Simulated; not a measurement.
# ScGaB in the AlB2 type: electron–phonon coupling and resistivity

Aim: how strongly do electrons couple to phonons in ScGaB in the AlB2 type, and what resistivity does that give?

Method: DFT PBE, scalar-relativistic, plane waves, PAW; PAW set soft_1.

The structure was built from a prototype and need not be the compound's stable phase.

## (1) The starting structure

It takes space group P-6m2 (No. 187, hexagonal). Conventional cell: a = 3.844 Å, b = 3.844 Å, c = 4.036 Å, α = 90.00°, β = 90.00°, γ = 120.00°. Nearest to Sc lie 6 B at 3.00 Å and 6 Ga at 3.00 Å. Nearest to B lie 3 Ga at 2.22 Å and 6 Sc at 3.00 Å. Nearest to Ga lie 3 B at 2.22 Å and 6 Sc at 3.00 Å. Farther neighbours are not listed.

## (2) Rough relaxation

Large forces or a large pressure at the start call for a first relaxation with loose thresholds.

Input file input.yaml:

```yaml
crystal:
  lattice:
    - [3.84352, 0.0, 0.0]
    - [-1.92176, 3.32859, 0.0]
    - [0.0, 0.0, 4.0357]
  atoms:
    - { symbol: Sc, position: [0.0, 0.0, 0.0] }
    - { symbol: B, position: [0.33333333, 0.66666667, 0.5] }
    - { symbol: Ga, position: [0.66666667, 0.33333333, 0.5] }
kpoints:
  mp_grid: { grid: [6, 6, 6] }
hamiltonian:
  xc: pbe
  pseudopotentials: { kind: paw, paw: { folder: soft_1 } }
scf:
  occupations: { method: gaussian, width: 0.1 }
output:
  forces: true
  stress: true
  eigenvalues: true
relax:
  adjacent_minimum: "off"
  f_tol: 0.05
  max_steps: 80
  cell: { stress_tol: 0.5 }
```

Launch:

```
> dft run input.yaml --threads 4 --pin off --max-ram 12288MiB --backend cpu --events-out ev --progress --plain --runs-dir out
```

Numbers of over 12 decimals in the logs are rounded to 6 here.

What it wrote:

```text
The last accepted step is kept in <dir> (removed where the run ends without a failure and the disk answers)
Engine: dft, aarch64-unknown-linux-gnu
Pseudopotentials: kind: paw
Pseudopotential: Sc, paw, valence charge 11, recommended cutoff 420 eV (normal), soft_1/Sc.paw
Pseudopotential: B, paw, valence charge 3, recommended cutoff 420 eV (normal), soft_1/B.paw
Pseudopotential: Ga, paw, valence charge 13, recommended cutoff 420 eV (normal), soft_1/Ga.paw
Functional definition: PBE
  parameter kappa = 0.804
  parameter beta = 0.066725
  exchange = pbe_x(kappa = kappa, mu = beta*pi^2/3)
  correlation = pbe_c(beta = beta)
Crystal: 3 atoms, lattice volume = 51.631 Å³
Basis set: ecut = 420 eV, 1009 PW (Γ), exchange–correlation on 54×54×54 points (8 copies of the dense FFT grid, shifted against one another)
Bands: 18, of which v1, the nominal top of the filled ones, is band 14 counted from 1 (13 counted from 0)
Symmetry: 12 space group operations
Space group: P-6m2 (ITA 187), of the structure as read, at distance tolerance 3.7e-5 Å
k-points: 28 of 216 (time reversal used)
Non-local potential: Sc, projectors of the file, l = 0: 3, l = 1: 2, l = 2: 3, l = 3: 1
Non-local potential: B, projectors of the file, l = 0: 2, l = 1: 2, l = 2: 1
Non-local potential: Ga, projectors of the file, l = 0: 2, l = 1: 2, l = 2: 3, l = 3: 1
PAW form: soft (Blöchl's): semilocal exchange-correlation on the pseudo side does not see the compensation charge
PAW one-centre angular grid: Sc, 590 points (default); XC on 64 Gauss nodes
PAW one-centre angular grid: B, 110 points (default); XC on 64 Gauss nodes
PAW one-centre angular grid: Ga, 590 points (default); XC on 64 Gauss nodes
Initial density: superposition of atomic densities (chi_scale 0.1, normalization cell, long waves kept (reshape's long-wave potential 0.00 eV rms))
Initial wavefunctions: pseudopotential atomic-orbital guess
Functional: x = pbe(κ = 0.804, μ = 0.219515), c = pbe(β = 0.066725)
SCF iter   1: F=—  HF=-6075.900154 eV  |F-HF|=—  |Δ(HF+E_count)|=         —  Δρ=4.45e-2  dr2=1.86e0  ethr=3.10e-3  ⟨swp⟩=5.0  Hψ=2045  notcnv=0
preconditioner: auto → Resta (q_TF=auto, 2.449 Å⁻¹)  ε∞=5.6  [insulator: Δε(μ)=0.126 eV  Ē_g=10.544 eV  σ=0.100 eV  W_gap=0.52  n_scr=20 (ndim 8)  ℏωp=22.5 eV  f_vac=0.000  D(μ)=1.38/eV (n_scr^D=8)  ε∞_Penn≈5.6]
SCF iter   2: F=—  HF=-6075.472541 eV  |F-HF|=—  |Δ(HF+E_count)|=   4.28e-1  Δρ=2.01e-2  dr2=1.05e-1  ethr=3.10e-3  ⟨swp⟩=2.0  Hψ=1112  notcnv=0  defer=8
preconditioner: auto → Kerker (q_TF=auto, 2.449 Å⁻¹)  [metal: Δε(μ)=0.099 eV  Ē_g=11.143 eV  σ=0.100 eV  W_gap=0.43  n_scr=20 (ndim 8)  ℏωp=22.5 eV  f_vac=0.000  D(μ)=1.37/eV (n_scr^D=8)]
SCF iter   3: F=—  HF=-6075.470687 eV  |F-HF|=—  |Δ(HF+E_count)|=   1.85e-3  Δρ=1.07e-2  dr2=4.14e-2  ethr=3.90e-4  ⟨swp⟩=2.0  Hψ=879  notcnv=0  defer=8
SCF iter   4: F=—  HF=-6075.478966 eV  |F-HF|=—  |Δ(HF+E_count)|=   8.28e-3  Δρ=4.46e-3  dr2=4.91e-3  ethr=1.53e-4  ⟨swp⟩=2.0  Hψ=879  notcnv=0  defer=8
SCF iter   5: F=—  HF=-6075.479244 eV  |F-HF|=—  |Δ(HF+E_count)|=   2.77e-4  Δρ=1.02e-3  dr2=4.88e-4  ethr=1.82e-5  ⟨swp⟩=2.0  Hψ=746  notcnv=0  defer=8
SCF iter   6: F=—  HF=-6075.479144 eV  |F-HF|=—  |Δ(HF+E_count)|=   9.98e-5  Δρ=2.64e-4  dr2=4.97e-5  ethr=1.81e-6  ⟨swp⟩=2.0  Hψ=759  notcnv=0  defer=8
SCF iter   7: F=—  HF=-6075.479165 eV  |F-HF|=—  |Δ(HF+E_count)|=   2.08e-5  Δρ=9.67e-5  dr2=6.84e-6  ethr=1.84e-7  ⟨swp⟩=2.0  Hψ=769  notcnv=0  defer=8
SCF iter   8: F=—  HF=-6075.479165 eV  |F-HF|=—  |Δ(HF+E_count)|=   7.73e-8  Δρ=1.90e-5  dr2=3.08e-7  ethr=2.53e-8  ⟨swp⟩=2.1  Hψ=658  notcnv=0  defer=8
SCF iter   9: F=-6075.479165 eV  HF=-6075.479165 eV  |F-HF|=1.08e-8  |Δ(HF+E_count)|=   1.53e-8  Δρ=5.39e-6  dr2=2.52e-8  ethr=3.70e-10  ⟨swp⟩=5.4  Hψ=1724  notcnv=0
SCF 1 converged in 9 iterations: F = -6075.479165 eV  dr2 = 2.52e-8
  greatest PAW one-centre occupation: 0.998 electrons in one spin orbital (limit 2), on the Sc atom at site 0 (counted from 0), in its partial waves of l = 0
relax step   1: F+E_penalty+E_count = -6075.47916456 eV  Δ(F+E_penalty+E_count) = +0.000e0 eV  max|allowed force component| = 1.037e-16 eV/Å  Δτ_max = 0.0000 Å  P = -15.630 GPa  Ω = 51.631 Å³  (9 SCF iters, dr2 threshold 1.00e-7 eV, accepted)
Crystal: 3 atoms, lattice volume = 45.571 Å³
Basis set: ecut = 420 eV, 901 PW (Γ), exchange–correlation on 54×54×54 points (8 copies of the dense FFT grid, shifted against one another)
Initial density: handed on by an earlier stage of this run
Initial wavefunctions: those handed on with the density
iter 1 solved again at ethr=2.36e-4 eV; its pass at ethr=3.10e-3 eV (dr2=6.38e-2 eV) is discarded
SCF iter   1: F=—  HF=-6075.943017 eV  |F-HF|=—  |Δ(HF+E_count)|=         —  Δρ=8.89e-3  dr2=6.46e-2  ethr=2.36e-4  ⟨swp⟩=1.0  Hψ=2747  notcnv=0
preconditioner: auto → none  [insulator: Δε(μ)=0.172 eV  Ē_g=11.830 eV  σ=0.100 eV  W_gap=0.72  n_scr=8 (ndim 8)  ℏωp=24.0 eV  f_vac=0.000  D(μ)=1.11/eV (n_scr^D=8)  ε∞_Penn≈5.1]
SCF iter   2: F=—  HF=-6075.926798 eV  |F-HF|=—  |Δ(HF+E_count)|=   1.62e-2  Δρ=2.50e-3  dr2=3.07e-3  ethr=2.36e-4  ⟨swp⟩=2.1  Hψ=850  notcnv=0
SCF iter   3: F=—  HF=-6075.925829 eV  |F-HF|=—  |Δ(HF+E_count)|=   9.68e-4  Δρ=1.03e-3  dr2=4.51e-4  ethr=1.14e-5  ⟨swp⟩=2.0  Hψ=763  notcnv=0
SCF iter   4: F=—  HF=-6075.925720 eV  |F-HF|=—  |Δ(HF+E_count)|=   1.09e-4  Δρ=3.12e-4  dr2=3.21e-5  ethr=1.67e-6  ⟨swp⟩=2.0  Hψ=767  notcnv=0
SCF iter   5: F=—  HF=-6075.925724 eV  |F-HF|=—  |Δ(HF+E_count)|=   4.49e-6  Δρ=8.28e-5  dr2=1.13e-6  ethr=1.19e-7  ⟨swp⟩=2.0  Hψ=764  notcnv=0
SCF iter   6: F=-6075.925726 eV  HF=-6075.925726 eV  |F-HF|=2.31e-9  |Δ(HF+E_count)|=   1.78e-6  Δρ=9.88e-6  dr2=1.87e-8  ethr=1.11e-9  ⟨swp⟩=5.3  Hψ=2179  notcnv=0
SCF 2 converged in 6 iterations: F = -6075.925726 eV  dr2 = 1.87e-8
relax step   2: F+E_penalty+E_count = -6075.92572610 eV  Δ(F+E_penalty+E_count) = -4.466e-1 eV  max|allowed force component| = 1.284e-16 eV/Å  Δτ_max = 0.0000 Å  P = -7.140 GPa  Ω = 45.571 Å³  energy of the carried Pulay correction = +1.728e-3 eV  (6 SCF iters, dr2 threshold 3.00e-7 eV, accepted)
Crystal: 3 atoms, lattice volume = 41.418 Å³
Basis set: ecut = 420 eV, 793 PW (Γ), exchange–correlation on 54×54×54 points (8 copies of the dense FFT grid, shifted against one another)
iter 1 solved again at ethr=1.50e-4 eV; its pass at ethr=3.10e-3 eV (dr2=4.06e-2 eV) is discarded
SCF iter   1: F=—  HF=-6075.998112 eV  |F-HF|=—  |Δ(HF+E_count)|=         —  Δρ=7.75e-3  dr2=4.12e-2  ethr=1.50e-4  ⟨swp⟩=1.2  Hψ=2972  notcnv=0
preconditioner: auto → none  [insulator: Δε(μ)=0.180 eV  Ē_g=16.687 eV  σ=0.100 eV  W_gap=0.65  n_scr=8 (ndim 8)  ℏωp=28.8 eV  f_vac=0.000  D(μ)=0.82/eV (n_scr^D=2)  ε∞_Penn≈4.0]
SCF iter   2: F=—  HF=-6075.986844 eV  |F-HF|=—  |Δ(HF+E_count)|=   1.13e-2  Δρ=2.17e-3  dr2=2.16e-3  ethr=1.50e-4  ⟨swp⟩=2.0  Hψ=884  notcnv=0
SCF iter   3: F=—  HF=-6075.986020 eV  |F-HF|=—  |Δ(HF+E_count)|=   8.24e-4  Δρ=1.01e-3  dr2=3.84e-4  ethr=8.00e-6  ⟨swp⟩=2.0  Hψ=746  notcnv=0
SCF iter   4: F=—  HF=-6075.985918 eV  |F-HF|=—  |Δ(HF+E_count)|=   1.01e-4  Δρ=2.67e-4  dr2=2.58e-5  ethr=1.42e-6  ⟨swp⟩=2.0  Hψ=765  notcnv=0
SCF iter   5: F=—  HF=-6075.985931 eV  |F-HF|=—  |Δ(HF+E_count)|=   1.31e-5  Δρ=6.84e-5  dr2=6.86e-7  ethr=9.56e-8  ⟨swp⟩=2.0  Hψ=764  notcnv=0
SCF iter   6: F=-6075.985933 eV  HF=-6075.985933 eV  |F-HF|=8.44e-9  |Δ(HF+E_count)|=   1.18e-6  Δρ=1.18e-5  dr2=2.89e-8  ethr=1.11e-9  ⟨swp⟩=6.0  Hψ=2352  notcnv=0
SCF 3 converged in 6 iterations: F = -6075.985933 eV  dr2 = 2.89e-8
relax step   3: F+E_penalty+E_count = -6075.98593255 eV  Δ(F+E_penalty+E_count) = -6.021e-2 eV  max|allowed force component| = 1.295e-16 eV/Å  Δτ_max = 0.0000 Å  P = +3.287 GPa  Ω = 41.418 Å³  energy of the carried Pulay correction = +3.043e-3 eV  (6 SCF iters, dr2 threshold 3.00e-7 eV, accepted)
[...]
relax step   4: F+E_penalty+E_count = -6075.99701866 eV  Δ(F+E_penalty+E_count) = -1.109e-2 eV  max|allowed force component| = 1.014e-16 eV/Å  Δτ_max = 0.0000 Å  P = -0.191 GPa  Ω = 42.613 Å³  energy of the carried Pulay correction = +2.652e-3 eV  (6 SCF iters, dr2 threshold 3.00e-7 eV, accepted)
Basis set: ecut = 420 eV, 829 PW (Γ), exchange–correlation on 50×50×50 points (8 copies of the dense FFT grid, shifted against one another)
Initial wavefunctions: pseudopotential atomic-orbital guess (no wavefunctions were taken with the density)
iter 1 solved again at ethr=6.46e-8 eV; its pass at ethr=3.10e-3 eV (dr2=1.74e-5 eV) is discarded
SCF iter   1: F=—  HF=-6075.995237 eV  |F-HF|=—  |Δ(HF+E_count)|=         —  Δρ=2.25e-4  dr2=6.08e-6  ethr=6.46e-8  ⟨swp⟩=3.0  Hψ=3400  notcnv=0
preconditioner: auto → none  [metal: Δε(μ)=0.103 eV  Ē_g=16.682 eV  σ=0.100 eV  W_gap=0.48  n_scr=8 (ndim 8)  ℏωp=28.4 eV  f_vac=0.000  D(μ)=0.89/eV (n_scr^D=2)]
SCF iter   2: F=—  HF=-6075.995263 eV  |F-HF|=—  |Δ(HF+E_count)|=   2.54e-5  Δρ=1.71e-4  dr2=4.63e-6  ethr=2.25e-8  ⟨swp⟩=2.0  Hψ=644  notcnv=0
SCF iter   3: F=—  HF=-6075.995265 eV  |F-HF|=—  |Δ(HF+E_count)|=   2.04e-6  Δρ=5.00e-5  dr2=1.00e-6  ethr=1.71e-8  ⟨swp⟩=2.0  Hψ=767  notcnv=0
SCF iter   4: F=—  HF=-6075.995265 eV  |F-HF|=—  |Δ(HF+E_count)|=   5.02e-7  Δρ=6.64e-6  dr2=1.00e-8  ethr=3.71e-9  ⟨swp⟩=2.0  Hψ=770  notcnv=0
iter 5 did not close the SCF: its close was put off for the readings that it lacked (scf_convergence_deferred on its scf_iter line)
SCF iter   5: F=-6075.995265 eV  HF=-6075.995265 eV  |F-HF|=7.00e-11  |Δ(HF+E_count)|=   3.12e-9  Δρ=1.08e-6  dr2=2.11e-10  ethr=3.71e-11  ⟨swp⟩=2.8  Hψ=769  notcnv=0
SCF iter   6: F=-6075.995265 eV  HF=-6075.995265 eV  |F-HF|=6.37e-12  |Δ(HF+E_count)|=  1.11e-10  Δρ=2.54e-7  dr2=1.35e-11  ethr=1.00e-12  ⟨swp⟩=1.5  Hψ=1477  notcnv=0
SCF 5 converged in 6 iterations: F = -6075.995265 eV  dr2 = 1.35e-11
relax step   5: F+E_penalty+E_count = -6075.99526505 eV  Δ(F+E_penalty+E_count) = +1.754e-3 eV  max|allowed force component| = 1.014e-16 eV/Å  Δτ_max = 0.0000 Å  P = -0.222 GPa  Ω = 42.613 Å³  stress off target by 2.53e-1 GPa  SCF on the basis re-selected at this cell (its energy is not comparable with the rows above)  (6 SCF iters)
basis re-selected at this cell: Δ(F+E_penalty+E_count) = +1.754e-3 eV, ΔP = -0.031 GPa vs the last step (what re-selecting the basis moved, of the pressure what is left beyond the Pulay correction that the steps carried, after the strain that the cell walked since its last selection, with what the two solves' SCF thresholds leave and, on support functions, any second-order correction that the steps lacked; it is no measure of the basis error at this ecutwfc). The dense FFT grid was sized anew with the basis: this SCF ran on 25×25×25 points, the steps before it on 27×27×27, so part of this shift can come from that change (see relax.cell in the input reference). [rest of the remark cut]
SCF converged after 6 iterations
Free energy (F): -6075.995265 eV
Harris-Foulkes:  -6075.995265 eV  (|F-HF|=6.37e-12)
Internal energy: -6075.990832 eV  (E = F + TS)
E sigma→0 (E₀):  -6075.993048 eV
Entropy (-TS):   -0.004433 eV (-1.478 meV/atom)
Fermi energy:    11.243506 eV
--- Per-component energies (eV) ---
  E_band       = -141.248167
  E_kinetic    = 368.052358
  E_local      = -2069.449878  (includes V_loc(G=0)·N_el)
  E_nonlocal   = 56.778434
  E_hartree    = 1142.942289
  E_xc         = -183.327175
  E_vxc        = -201.991607  (∫ρ·V_xc dr)
  E_paw        = -3058.924102  (= ΣΔE_a)
  E_vpaw       = -580.521891  (= ΣTr[D̂ρ^β])
  E_aug_tail   = -0.000152  (compensation charges beyond the density's cutoff)
  E_ewald      = -2332.062605
  E_smearing   = -0.004433  (= −TS)
  E_closure    = -0.000000  (closes the sum)
  Σ components = -6075.995265   (vs F -6075.995265, Δ=0.00e0)
--- Forces (eV/Å), atoms counted from 1 ---
  atom   1  Sc     0.00000000     0.00000000     0.00000000
  atom   2  B      0.00000000    -0.00000000     0.00000000
  atom   3  Ga     0.00000000     0.00000000     0.00000000
  max |Σ_I F_I| component: 1.40e-16 eV/Å
--- Stress (GPa, compression-positive) ---
       -0.253170       0.000000       0.000000
        0.000000      -0.253170       0.000000
        0.000000       0.000000      -0.158794
  P = ⅓ Tr σ = -0.2217 GPa (-2.217 kbar)
--- Band table (eV; the first three rows and the last of 28) ---
  k-point 0: bands = [... 10 lower, 10.4280, 10.4280, 10.4356, 11.0357, 13.9138, 13.9138, 14.6442, 14.9116]
  k-point 1: bands = [... 10 lower, 8.7047, 10.6529, 10.6529, 12.3184, 13.2878, 13.2878, 14.8041, 14.8041]
  k-point 2: bands = [... 10 lower, 6.8607, 11.2587, 11.2587, 12.6259, 12.6259, 13.4254, 13.8788, 13.8788]
  k-point 27: bands = [... 10 lower, 4.6725, 7.6367, 9.5558, 9.6994, 14.4950, 14.9067, 15.3944, 15.4980]
--- Relaxed structure (4 steps of the walk, 4 accepted, 1 SCFs on fresh bases) ---
  F+E_penalty+E_count = -6075.99526505 eV   max|allowed force component| = 1.014e-16 eV/Å   (the final SCF, on the basis selected at the relaxed cell)
  cell:  # Å, volume = 42.6130 Å³
    - [3.631341, 0, 0.0]
    - [-1.815671, 3.144834, 0.0]
    - [0.0, 0.0, 3.731449]
  atoms:
    - { symbol: Sc, position: [0, 0, 0.0] }
    - { symbol: B, position: [0.333333, 0.666667, 0.5] }
    - { symbol: Ga, position: [0.666667, 0.333333, 0.5] }
```

It took 5.2 s on 4 threads of Arm Neoverse V1, shared host; peak memory 0.39 GiB.

The steps of the relaxation:

```
step  energy less that of the first step (eV)  largest force component (eV/Å)  pressure (GPa)  volume (Å³)
   1                                   0.0000                          0.0000          -15.63        51.63
   2                                  -0.4466                          0.0000           -7.14        45.57
   3                                  -0.5068                          0.0000            3.29        41.42
   4                                  -0.5179                          0.0000           -0.19        42.61
  5*                                  -0.5161                          0.0000           -0.22        42.61
```

Relaxation steps marked * repeat the geometry before them on a plane-wave basis chosen anew for their cell, so energy and pressure can jump there.

Forces are held to the 12 operations that the run works with; a distortion that breaks them can't arise in this run.

```
conventional cell, symmetrised  before  after   change
                         a (Å)   3.844  3.631   -5.5 %
                         b (Å)   3.844  3.631   -5.5 %
                         c (Å)   4.036  3.731   -7.5 %
              volume (Å³/atom)   17.21  14.20  -17.5 %
```

The relaxed structure:

```cif
data_structure
_symmetry_space_group_name_H-M 'P 1'
_symmetry_Int_Tables_number 1
_cell_length_a 3.6313
_cell_length_b 3.6313
_cell_length_c 3.7314
_cell_angle_alpha 90.000
_cell_angle_beta 90.000
_cell_angle_gamma 120.000
_cell_volume 42.61
loop_
_atom_site_label
_atom_site_type_symbol
_atom_site_fract_x
_atom_site_fract_y
_atom_site_fract_z
_atom_site_occupancy
Sc1 Sc 0.00000 0.00000 0.00000 1
B2 B 0.33333 0.66667 0.50000 1
Ga3 Ga 0.66667 0.33333 0.50000 1
```

This step gave:

| Quantity | Value |
| --- | --- |
| pressure | -0.2217 GPa |
| volume per atom | 14.20 Å³/atom |
| metallic on mesh | yes |
| gap on the k-mesh | 0 eV |

The largest force is now zero by symmetry and the largest stress component 0.25 GPa.

## (3) Relaxing cell and atoms

The structure is brought to rest under this functional.

input.yaml, the sections that differ from step 2:

```yaml
crystal:
  lattice:
    - [3.6313414172, 0.0, 0.0]
    - [-1.8156707086, 3.1448339171, 0.0]
    - [0.0, 0.0, 3.7314491288]
  atoms:
    - { symbol: Sc, position: [0.0, 0.0, 0.0] }
    - { symbol: B, position: [0.3333333333, 0.6666666667, 0.5] }
    - { symbol: Ga, position: [0.6666666667, 0.3333333333, 0.5] }
kpoints:
  mp_grid: { grid: [9, 9, 8] }
relax:
  adjacent_minimum: "off"
  f_tol: 0.005
  max_steps: 80
  cell: { stress_tol: 0.05 }
# hamiltonian, scf, output: as in step 2
```

What it wrote:

```text
[the first part of the log is left out]
  E_vxc        = -202.054839  (∫ρ·V_xc dr)
  E_paw        = -3058.934489  (= ΣΔE_a)
  E_vpaw       = -580.547157  (= ΣTr[D̂ρ^β])
  E_aug_tail   = -0.000149  (compensation charges beyond the density's cutoff)
  E_ewald      = -2333.069496
  E_smearing   = -0.005093  (= −TS)
  E_closure    = 0.000000  (closes the sum)
  Σ components = -6075.999768   (vs F -6075.999768, Δ=0.00e0)
[...]
--- Stress (GPa, compression-positive) ---
        0.017602       0.000000       0.000000
        0.000000       0.017602       0.000000
        0.000000       0.000000      -0.020960
  P = ⅓ Tr σ = 0.0047 GPa (0.047 kbar)
--- Band table (eV; the first three rows and the last of 60) ---
[...]
--- Relaxed structure (3 steps of the walk, 3 accepted, 1 SCFs on fresh bases) ---
[...]
cell:  # Å, volume = 42.5573 Å³
    - [3.629337, 0.0, 0.0]
    - [-1.814669, 3.143098, 0.0]
    - [0.0, 0.0, 3.730690]
  atoms:
    - { symbol: Sc, position: [0, 0, 0.0] }
    - { symbol: B, position: [0.333333, 0.666667, 0.5] }
    - { symbol: Ga, position: [0.666667, 0.333333, 0.5] }
```

It took 7 s on 4 threads; peak memory 0.42 GiB; 26 s of CPU time.

Little changed from the start: no atom moved by 0.005 Å and no cell edge by 0.1 %.

This step gave:

- pressure: 0.004748 GPa
- volume per atom: 14.19 Å³/atom

The largest force is now zero by symmetry and the largest stress component 0.021 GPa.

## (4) Tight relaxation

No force is left; the cell is relaxed once more with another smearing and tight thresholds.

input.yaml, the sections that differ from step 3:

```yaml
crystal:
  lattice:
    - [3.6293373104, 0.0, 0.0]
    - [-1.8146686552, 3.1430983097, 0.0]
    - [0.0, 0.0, 3.7306896833]
  atoms:
    - { symbol: Sc, position: [0.0, 0.0, 0.0] }
    - { symbol: B, position: [0.3333333333, 0.6666666667, 0.5] }
    - { symbol: Ga, position: [0.6666666667, 0.3333333333, 0.5] }
scf:
  occupations: { method: methfessel_paxton, width: 0.2 }
relax:
  adjacent_minimum: "off"
  f_tol: 0.001
  max_steps: 60
  cell: { stress_tol: 0.01 }
# kpoints, hamiltonian, output: as in step 3
```

What it wrote:

```text
[the first part of the log is left out]
  E_vxc        = -202.058484  (∫ρ·V_xc dr)
  E_paw        = -3058.932739  (= ΣΔE_a)
  E_vpaw       = -580.543987  (= ΣTr[D̂ρ^β])
  E_aug_tail   = -0.000149  (compensation charges beyond the density's cutoff)
  E_ewald      = -2333.251084
  E_smearing   = 0.001187  (= −TS)
  E_closure    = -0.000000  (closes the sum)
  Σ components = -6075.997440   (vs F -6075.997440, Δ=0.00e0)
[...]
--- Stress (GPa, compression-positive) ---
        0.006035       0.000000       0.000000
       -0.000000       0.006035       0.000000
        0.000000       0.000000       0.001173
  P = ⅓ Tr σ = 0.0044 GPa (0.044 kbar)
--- Band table (eV; the first three rows and the last of 60) ---
[...]
--- Relaxed structure (3 steps of the walk, 3 accepted, 1 SCFs on fresh bases) ---
[...]
cell:  # Å, volume = 42.5480 Å³
    - [3.629557, 0, 0]
    - [-1.814779, 3.143289, 0]
    - [0, 0, 3.729421]
  atoms:
    - { symbol: Sc, position: [0, 0, 0] }
    - { symbol: B, position: [0.333333, 0.666667, 0.500000] }
    - { symbol: Ga, position: [0.666667, 0.333333, 0.500000] }
```

It took 6.2 s on 4 threads; peak memory 0.41 GiB.

Little changed from the start: no atom moved by 0.005 Å and no cell edge by 0.1 %.

This step gave:

| Quantity | Value |
| --- | --- |
| pressure | 0.004414 GPa |
| volume per atom | 14.18 Å³/atom |

The largest force is now zero by symmetry and the largest stress component 0.0060 GPa, small enough for phonons.

(Continued in part 2 of 3.)

[Logs are printed without paths, hosts, clocks, repeated set-up lines and the standing remarks that a program may print on its own settings, such as how far it seeks lower states.]

[Hosts, paths, dates, database ids (printed as entryN), source tags and the programs' standing remarks are cut or masked in the printed files.]
